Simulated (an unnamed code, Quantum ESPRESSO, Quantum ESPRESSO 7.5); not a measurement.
# puckered SnS, 1 layer in an electric field

Wanted: polarisability and gap of puckered SnS, 1 layer against a perpendicular field.

Calculated with Quantum ESPRESSO 7.5; plane-wave DFT, PBE, GBRV ultrasoft pseudopotentials (geometry and cross-check by the unnamed code with PAW datasets; geometry under PBE).

Report form: the programs' logs are mostly left out.

### Step 1. The starting structure

The cell holds 4 atoms: 2 Sn and 2 S. Its edges and angles: a = 4.300 Å, b = 4.080 Å, c = 19.638 Å, α = 90.0°, β = 90.0°, γ = 90.0°. It derives from SnS. Vacuum lies along c.

### Step 2. Relaxation with the unnamed code

The geometry comes first, from a plane-wave PAW code, so that the later runs on this slab share one structure.

The input, input.yaml:

```yaml
crystal:
  lattice:
    - [4.3, 0.0, 0.0]
    - [0.0, 4.08, 0.0]
    - [0.0, 0.0, 19.6376]
  atoms:
    - { symbol: Sn, position: [0.06, 0.0, 0.4328431173] }
    - { symbol: S, position: [0.44, 0.5, 0.4379353893] }
    - { symbol: S, position: [0.94, 0.0, 0.5620646107] }
    - { symbol: Sn, position: [0.56, 0.5, 0.5671568827] }
kpoints:
  mp_grid: { grid: [8, 8, 1] }
hamiltonian:
  xc: pbe
scf:
  occupations: { method: fermi_dirac, width: 0.05 }
  convergence: { dr2_threshold: 1.0e-08 }
efield:
  axis: 3
  dipole_correction: true
  ramp_position: 0.97
  ramp_width: 0.04
relax:
  f_tol: 0.01
  cell: { fix: [c, alpha, beta] }
output:
  write_potential: true
  write_density: true
  volumetric_format: npy
```

Command:

```bash
$ dft run input.yaml --threads 4 --pin off --max-ram 8192MiB --backend cpu --events-out ev --progress --plain --runs-dir out
```

Run time: 33 s. Hardware: 4 threads of Arm Neoverse V1, shared host; peak memory 0.67 GiB; 2.1 min of CPU time.

The steps of the relaxation:

```
step  energy less that of the first step (eV)  largest force component (eV/Å)  pressure (GPa)  volume (Å³)
   1                                   0.0000                          0.6445            0.99       344.52
   2                                  -0.1261                          0.4071           -0.54       349.10
   3                                  -0.1557                          0.0749           -0.06       346.52
   4                                  -0.1568                          0.0195            0.00       346.22
   5                                  -0.1570                          0.0020            0.00       346.18
  6*                                  -0.1570                          0.0020            0.00       346.18
```

Relaxation steps marked * repeat the geometry before them on a plane-wave basis chosen anew for their cell, so energy and pressure can jump there.

```
cell as run  before  after  change
      a (Å)   4.300  4.331  +0.7 %
      b (Å)   4.080  4.071  -0.2 %
```

The atoms that moved most (Å, along periodic axes as changes of fractional coordinates times the final cell, across vacuum about the mean position):

```
atom      dx     dy      dz  length
 Sn1  -0.078  0.000  -0.110   0.135
 Sn4  -0.078  0.000   0.110   0.135
  S3   0.078  0.000  -0.081   0.112
  S2   0.078  0.000   0.081   0.112
```

Final coordinates:

```xyz
4
Lattice="4.3307 0.0000 0.0000 0.0000 4.0706 0.0000 0.0000 0.0000 19.6376" Properties=species:S:1:pos:R:3
Sn    0.1820    0.0000    8.3895
S     1.9834    2.0353    8.6811
S     4.1487    0.0000   10.9565
Sn    2.3473    2.0353   11.2481
```

Numbers from this step:

| Quantity | Value |
| --- | --- |
| free energy | -13854.1968 eV |
| Fermi energy | -0.3633 eV |
| gap by band count | 1.567 eV |
| symmetry operations | 2 |
| dipole along the normal | 6.21e-5 e·Å |
| vacuum level at the upper face over a Fermi level inside the gap | 3.888 eV |
| vacuum level at the lower face over a Fermi level inside the gap | 3.889 eV |

### Step 3. Self-consistent run: no field

The zero-field run is the reference. tefield and dipfield are on already, so that all runs share k-points and boundary.

Level of this step: plane-wave DFT, PBE, GBRV ultrasoft pseudopotentials (Quantum ESPRESSO 7.5).

The input, f0.in:

```
&control
  prefix = 'f0'
  outdir = './out'
  pseudo_dir = './pseudo'
  calculation = 'scf'
  tprnfor = .true.
  tefield = .true.
  dipfield = .true.
/
&system
  ibrav = 0
  nat = 4
  ntyp = 2
  ecutwfc = 40
  ecutrho = 200
  occupations = 'smearing'
  smearing = 'fd'
  degauss = 0.004
  edir = 3
  emaxpos = 0.97
  eopreg = 0.04
  eamp = 0.0
/
&electrons
  conv_thr = 1e-09
  mixing_beta = 0.4
  electron_maxstep = 120
  mixing_mode = 'plain'
/
ATOMIC_SPECIES
  Sn  118.7100  sn_pbe_v1.4.uspp.F.UPF
  S   32.0600  s_pbe_v1.4.uspp.F.UPF
CELL_PARAMETERS angstrom
  4.33065913494212 0.00000000000000 -0.00000000000000
  0.00000000000000 4.07062649005244 0.00000000000000
  -0.00000000000000 0.00000000000000 19.63760000000000
ATOMIC_POSITIONS crystal
  Sn  0.042020354703 0.000000000000 0.427218646861
  S   0.457979355459 0.500000000000 0.442067121263
  S   0.957979596853 0.000000000000 0.557932907100
  Sn  0.542020692985 0.500000000000 0.572781324776
K_POINTS automatic
  8 8 1 0 0 0
```

Command:

```bash
$ OMP_NUM_THREADS=1 mpirun -n 4 pw.x -nk 4 -in f0.in > f0.out
```

This step gave:

- free energy: -4990.4740 eV
- Fermi energy: -0.3607 eV
- dipole along the normal: 0 e·Å
- valence top, on the run's zero: -1.141 eV
- conduction bottom, on the run's zero: 0.4247 eV
- gap by band count: 1.566 eV

The run needed 14 iterations to bring the estimated error under 1e-09 Ry; the largest force on any atom, held or free, is 0.01 eV/Å.

### Step 4. Electrostatic potential

plot_num = 11 writes the bare and Hartree potential. It leaves out exchange and correlation, which fade slowly, so it flattens close to the surface.

The input, f0.pot.in:

```
&inputpp
  prefix = 'f0'
  outdir = './out'
  filplot = 'f0.pot.dat'
  plot_num = 11
/
```

Command:

```bash
$ OMP_NUM_THREADS=1 mpirun -n 4 pp.x -in f0.pot.in > f0.pot.out
```

Read from the output:

* slope of the potential above: 5.19e-5 eV/Å
* upper vacuum line continued to the top atoms, over the valence top: 4.669 eV
* slope of the potential below: -3.90e-5 eV/Å
* lower vacuum line continued to the bottom atoms, over the valence top: 4.669 eV
* vacuum level at the upper face over the valence top of the mesh: 4.669 eV
* vacuum level at the lower face over the valence top of the mesh: 4.669 eV

The vacuum is flat to 0.1 meV/Å, so its level is well defined. Inside the slab the curve depends on the local part of the pseudopotentials; only the vacuum level has a meaning of its own.

### Step 5. Bands along a path: no field

A bands run reads the converged density and follows the path given under K_POINTS.

f0.bands.in is the input of step 3 with these lines changed:

```diff
@@ -1,7 +1,6 @@
 &control
-  prefix = 'f0'
+  prefix = 'f0.bands'
   outdir = './out'
   pseudo_dir = './pseudo'
-  calculation = 'scf'
-  tprnfor = .true.
+  calculation = 'bands'
   tefield = .true.
@@ -22,8 +21,9 @@
   eamp = 0.0
+  nbnd = 26
 /
 &electrons
-  conv_thr = 1e-09
+  conv_thr = 1e-07
   mixing_beta = 0.4
   electron_maxstep = 120
-  mixing_mode = 'plain'
+  mixing_mode = 'local-TF'
 /
@@ -41,3 +41,8 @@
   Sn  0.542020692985 0.500000000000 0.572781324776
-K_POINTS automatic
-  8 8 1 0 0 0
+K_POINTS crystal_b
+5
+  0.0000000000 0.0000000000 0.0000000000 14
+  0.5000000000 0.0000000000 0.0000000000 14
+  0.5000000000 0.5000000000 0.0000000000 14
+  0.0000000000 0.5000000000 0.0000000000 14
+  0.0000000000 0.0000000000 0.0000000000 1
```

Command:

```bash
$ cp -r out/f0.save out/f0.bands.save
$ cp out/f0.xml out/f0.bands.xml
$ OMP_NUM_THREADS=1 mpirun -n 4 pw.x -nk 4 -in f0.bands.in > f0.bands.out
```

This step gave:

* valence top, on the run's zero: -1.130 eV
* conduction bottom, on the run's zero: 0.3855 eV
* gap by band count: 1.515 eV

Band numbers count within the set of bands kept for display. The electronic bands at the labelled points (eV, zero at the highest filled level of the SCF mesh; v1 is the highest filled band, c1 the lowest empty one):

```
  point     v4     v3     v2     v1    c1    c2    c3    c4
      Γ  -2.93  -1.67  -1.64  -0.13  1.74  3.39  3.80  4.08
halfway  -2.35  -1.57  -0.55  -0.53  2.26  2.38  3.40  3.50
      X  -1.83  -1.83  -0.30  -0.30  1.96  1.96  3.13  3.13
halfway  -2.21  -2.21  -1.08  -1.08  2.85  2.85  3.97  3.97
      S  -3.16  -3.16  -1.41  -1.41  3.63  3.63  4.50  4.50
halfway  -2.33  -2.33  -1.19  -1.19  2.68  2.68  3.86  3.86
      Y  -1.82  -1.82  -0.52  -0.52  1.81  1.81  2.83  2.83
halfway  -2.46  -1.60  -0.77  -0.46  2.24  2.38  3.31  3.64
      Γ  -2.93  -1.67  -1.64  -0.13  1.74  3.39  3.80  4.08
```

Along this path the valence top lies near X and the conduction bottom near Y.

### Step 6. Ground state: field 0.1 V/Å

eamp is the field in Hartree atomic units (1 a.u. = 51.42 V/Å). With dipfield on, it is the field in the vacuum beside an isolated sheet. The run starts from the density of the one before.

f1.in is the input of step 3 with these lines changed:

```diff
@@ -1,3 +1,3 @@
 &control
-  prefix = 'f0'
+  prefix = 'f1'
   outdir = './out'
@@ -21,3 +21,3 @@
   eopreg = 0.04
-  eamp = 0.0
+  eamp = 0.00194469
 /
@@ -28,2 +28,3 @@
   mixing_mode = 'plain'
+  startingpot = 'file'
 /
```

Command:

```bash
$ cp -r out/f0.save out/f1.save
$ OMP_NUM_THREADS=1 mpirun -n 4 pw.x -nk 4 -in f1.in > f1.out
```

Read from the output:

| Property | Result |
| --- | --- |
| free energy | -4990.4766 eV |
| Fermi energy | -0.3471 eV |
| dipole along the normal | 0.05213 e·Å |
| valence top, on the run's zero | -1.127 eV |
| conduction bottom, on the run's zero | 0.4383 eV |
| gap by band count | 1.566 eV |

The dipole goes from -0.0000 to 0.0521 e Å, 0.5213 e Å per V/Å.

### Step 7. Electrostatic potential

The input, f1.pot.in:

```
&inputpp
  prefix = 'f1'
  outdir = './out'
  filplot = 'f1.pot.dat'
  plot_num = 11
/
```

Command:

```bash
$ OMP_NUM_THREADS=1 mpirun -n 4 pp.x -in f1.pot.in > f1.pot.out
```

Read from the output:

- slope of the potential above: 0.1000 eV/Å
- upper vacuum line continued to the top atoms, over the valence top: 4.545 eV
- slope of the potential below: 0.09995 eV/Å
- lower vacuum line continued to the bottom atoms, over the valence top: 4.794 eV

The slope in the vacuum is 0.100 eV/Å for an applied 0.10 V/Å, as it should be.

### Step 8. SCF with pw.x: field 0.2 V/Å

f2.in is the input of step 6 with these lines changed:

```diff
@@ -1,3 +1,3 @@
 &control
-  prefix = 'f1'
+  prefix = 'f2'
   outdir = './out'
@@ -21,3 +21,3 @@
   eopreg = 0.04
-  eamp = 0.00194469
+  eamp = 0.00388938
 /
```

Command:

```bash
$ cp -r out/f0.save out/f2.save
$ OMP_NUM_THREADS=1 mpirun -n 4 pw.x -nk 4 -in f2.in > f2.out
```

Numbers from this step:

```
free energy                          : -4990.4845 eV
Fermi energy                         : -0.3348 eV
dipole along the normal              : 0.1045 e·Å
valence top, on the run's zero       : -1.114 eV
conduction bottom, on the run's zero : 0.4503 eV
gap by band count                    : 1.565 eV
```

The dipole goes from -0.0000 to 0.1045 e Å, 0.5223 e Å per V/Å.

### Step 9. Potential by pp.x

The input, f2.pot.in:

```
&inputpp
  prefix = 'f2'
  outdir = './out'
  filplot = 'f2.pot.dat'
  plot_num = 11
/
```

Command:

```bash
$ OMP_NUM_THREADS=1 mpirun -n 4 pp.x -in f2.pot.in > f2.pot.out
```

Read from the output:

| Property | Result |
| --- | --- |
| slope of the potential above | 0.2000 eV/Å |
| upper vacuum line continued to the top atoms, over the valence top | 4.422 eV |
| slope of the potential below | 0.1999 eV/Å |
| lower vacuum line continued to the bottom atoms, over the valence top | 4.922 eV |

The slope in the vacuum is 0.200 eV/Å for an applied 0.20 V/Å, as it should be.

### Step 10. Bands along a path: field 0.2 V/Å

f2.bands.in is the input of step 5 with these lines changed:

```diff
@@ -1,3 +1,3 @@
 &control
-  prefix = 'f0.bands'
+  prefix = 'f2.bands'
   outdir = './out'
@@ -20,3 +20,3 @@
   eopreg = 0.04
-  eamp = 0.0
+  eamp = 0.00388938
   nbnd = 26
```

Command:

```bash
$ cp -r out/f2.save out/f2.bands.save
$ cp out/f2.xml out/f2.bands.xml
$ OMP_NUM_THREADS=1 mpirun -n 4 pw.x -nk 4 -in f2.bands.in > f2.bands.out
```

Numbers from this step:

| Quantity | Value |
| --- | --- |
| valence top, on the run's zero | -1.103 eV |
| conduction bottom, on the run's zero | 0.4110 eV |
| gap by band count | 1.514 eV |

Band numbers count within the set of bands kept for display. Electronic bands along the path, in eV, zero at the highest filled level of the SCF mesh; v1 is the highest filled band, c1 the lowest empty one:

```
  point     v4     v3     v2     v1    c1    c2    c3    c4
      Γ  -2.93  -1.67  -1.64  -0.13  1.73  3.39  3.65  4.02
halfway  -2.35  -1.57  -0.56  -0.52  2.25  2.38  3.40  3.50
      X  -1.84  -1.82  -0.32  -0.27  1.94  1.98  3.11  3.15
halfway  -2.22  -2.21  -1.10  -1.06  2.83  2.87  3.96  3.99
      S  -3.17  -3.16  -1.42  -1.41  3.60  3.66  4.48  4.52
halfway  -2.33  -2.32  -1.20  -1.17  2.68  2.69  3.84  3.88
      Y  -1.83  -1.81  -0.54  -0.49  1.79  1.83  2.81  2.85
halfway  -2.46  -1.60  -0.77  -0.46  2.23  2.38  3.31  3.64
      Γ  -2.93  -1.67  -1.64  -0.13  1.73  3.39  3.65  4.02
```

Upper empty bands that drop with the field can be states of the vacuum, held by the sawtooth; they depend on the cell's width.

Along this path the valence top lies near X and the conduction bottom near Y.

### Step 11. SCF with pw.x: field 0.4 V/Å

f3.in is the input of step 8 with these lines changed:

```diff
@@ -1,3 +1,3 @@
 &control
-  prefix = 'f2'
+  prefix = 'f3'
   outdir = './out'
@@ -21,3 +21,3 @@
   eopreg = 0.04
-  eamp = 0.00388938
+  eamp = 0.00777876
 /
```

Command:

```bash
$ cp -r out/f0.save out/f3.save
$ OMP_NUM_THREADS=1 mpirun -n 4 pw.x -nk 4 -in f3.in > f3.out
```

Read from the output:

| Quantity | Value |
| --- | --- |
| free energy | -4990.5158 eV |
| Fermi energy | -0.3142 eV |
| dipole along the normal | 0.2091 e·Å |
| valence top, on the run's zero | -1.092 eV |
| conduction bottom, on the run's zero | 0.4698 eV |
| gap by band count | 1.561 eV |

The dipole goes from -0.0000 to 0.2091 e Å, 0.5228 e Å per V/Å.

### Step 12. Potential by pp.x

The input, f3.pot.in:

```
&inputpp
  prefix = 'f3'
  outdir = './out'
  filplot = 'f3.pot.dat'
  plot_num = 11
/
```

Command:

```bash
$ OMP_NUM_THREADS=1 mpirun -n 4 pp.x -in f3.pot.in > f3.pot.out
```

Read from the output:

- slope of the potential above: 0.4000 eV/Å
- upper vacuum line continued to the top atoms, over the valence top: 4.180 eV
- slope of the potential below: 0.3999 eV/Å
- lower vacuum line continued to the bottom atoms, over the valence top: 5.182 eV

The slope in the vacuum is 0.400 eV/Å for an applied 0.40 V/Å, as it should be.

Each curve counts from the valence top of its own run.

The runs together. The potential energy by z:

```
z (Å)  potential at 0 V/Å (eV)  potential at 0.1 V/Å (eV)  potential at 0.2 V/Å (eV)  potential at 0.4 V/Å (eV)
    0                     4.67                       4.31                       3.96                       3.25
    1                     4.67                       4.06                       3.44                       2.23
    2                     4.67                       4.16                       3.64                       2.63
    3                     4.67                       4.26                       3.84                       3.03
    4                     4.67                       4.36                       4.04                       3.43
    5                     4.67                       4.45                       4.24                       3.82
    6                     4.61                       4.50                       4.38                       4.15
    7                     3.79                       3.76                       3.72                       3.65
    8                    -6.51                      -6.52                      -6.53                      -6.55
    9                    -8.52                      -8.53                      -8.54                      -8.55
   10                     1.88                       1.88                       1.88                       1.88
   11                    -14.0                      -14.0                      -14.0                      -14.0
   12                   -0.513                     -0.500                     -0.487                     -0.461
   13                     4.35                       4.41                       4.47                       4.60
   14                     4.65                       4.80                       4.95                       5.27
   15                     4.67                       4.92                       5.17                       5.68
   16                     4.67                       5.02                       5.37                       6.08
   17                     4.67                       5.12                       5.57                       6.48
   18                     4.67                       5.22                       5.77                       6.88
   19                     4.67                       5.31                       5.95                       7.23
```

### Step 13. Band structure: field 0.4 V/Å

f3.bands.in is the input of step 10 with these lines changed:

```diff
@@ -1,3 +1,3 @@
 &control
-  prefix = 'f2.bands'
+  prefix = 'f3.bands'
   outdir = './out'
@@ -20,3 +20,3 @@
   eopreg = 0.04
-  eamp = 0.00388938
+  eamp = 0.00777876
   nbnd = 26
```

Command:

```bash
$ cp -r out/f3.save out/f3.bands.save
$ cp out/f3.xml out/f3.bands.xml
$ OMP_NUM_THREADS=1 mpirun -n 4 pw.x -nk 4 -in f3.bands.in > f3.bands.out
```

This step gave:

- valence top, on the run's zero: -1.080 eV
- conduction bottom, on the run's zero: 0.4304 eV
- gap by band count: 1.511 eV

Band numbers count within the set of bands kept for display. The electronic bands at the labelled points (eV, zero at the highest filled level of the SCF mesh; v1 is the highest filled band, c1 the lowest empty one):

```
  point     v4     v3     v2     v1    c1    c2    c3    c4
      Γ  -2.94  -1.68  -1.64  -0.13  1.70  3.05  3.39  3.91
halfway  -2.35  -1.57  -0.58  -0.51  2.21  2.38  3.38  3.50
      X  -1.86  -1.81  -0.34  -0.25  1.92  2.00  3.08  3.17
halfway  -2.22  -2.21  -1.12  -1.05  2.80  2.87  3.94  4.00
      S  -3.17  -3.16  -1.43  -1.40  3.56  3.69  4.46  4.52
halfway  -2.33  -2.32  -1.22  -1.16  2.66  2.69  3.81  3.90
      Y  -1.85  -1.80  -0.57  -0.47  1.76  1.85  2.79  2.87
halfway  -2.46  -1.60  -0.77  -0.46  2.20  2.38  3.30  3.58
      Γ  -2.94  -1.68  -1.64  -0.13  1.70  3.05  3.39  3.91
```

Upper empty bands that drop with the field can be states of the vacuum, held by the sawtooth; they depend on the cell's width.

Along this path the valence top lies near X and the conduction bottom near Y.

(Part 1 of 2 ends here.)

[Logs are printed without paths, hosts, clocks, repeated set-up lines and the standing remarks that a program may print on its own settings, such as how far it seeks lower states.]

[Hosts, paths, dates, database ids (printed as entryN), source tags and the programs' standing remarks are cut or masked in the printed files.]

[Maps of the electrostatic potential energy from the unnamed code leave out the sawtooth potential of an applied field or a dipole correction, so their vacuum need not be flat; planar profiles and work functions include it.]
